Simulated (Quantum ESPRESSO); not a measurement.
# Energy and gap at +3 % biaxial strain: 2H-MoSTe, 1 layer

**Set-up.** Quantum ESPRESSO 7.5 driven by ASE, PBE, GBRV ultrasoft, ESM (bc1); atomic heights clamped; cell area 9.819 Å² at zero strain.

```
strain (%)  energy (meV a cell)  gap on the mesh (eV)
        −3               113.45                 1.273
      −1.5                30.33                 1.180
         0                 0.00                 0.998
      +1.5                16.40                 0.824
```

**Question.** What are energy and gap at +3 %, and how stiff is the sheet?

**Worked estimate.** About zero, E'' = (30.33 + 16.40 − 2 × 0.00)/1.5² = 20.77 meV per %² and E' = (16.40 − 30.33)/3 = −4.64 meV per %. With E = A K ε², where K = (C11 + C22)/2 + C12 (C11 + C12 for a hexagonal sheet), K = 20.77 × 10/(2 × 9.819) × 16.02 = 169 N/m. The parabola gives E(+3 %) = 0.00 + 3 × (−4.64) + 4.5 × 20.77 = 79.5 meV. Continuing the last slope, the gap is 2 × 0.824 − 0.998 = 0.650 eV.

**Check.** E = 74.3 meV and the gap 0.667 eV. The parabola misses by +5.2 meV, too high, since bonds soften under tension. The gap's line misses by −0.017 eV.

Caveats: Clamped heights stiffen sheets with several planes. Semilocal gap, no spin-orbit coupling.

Run time: 4.3 min on 2 MPI ranks of Arm Neoverse V2, shared host (Quantum ESPRESSO, whole script of 5 runs, PBE, TeMoS, k-mesh 12×12×1, cutoff 40 Ry).

[Logs are printed without paths, hosts, clocks, repeated set-up lines and the standing remarks that a program may print on its own settings, such as how far it seeks lower states.]
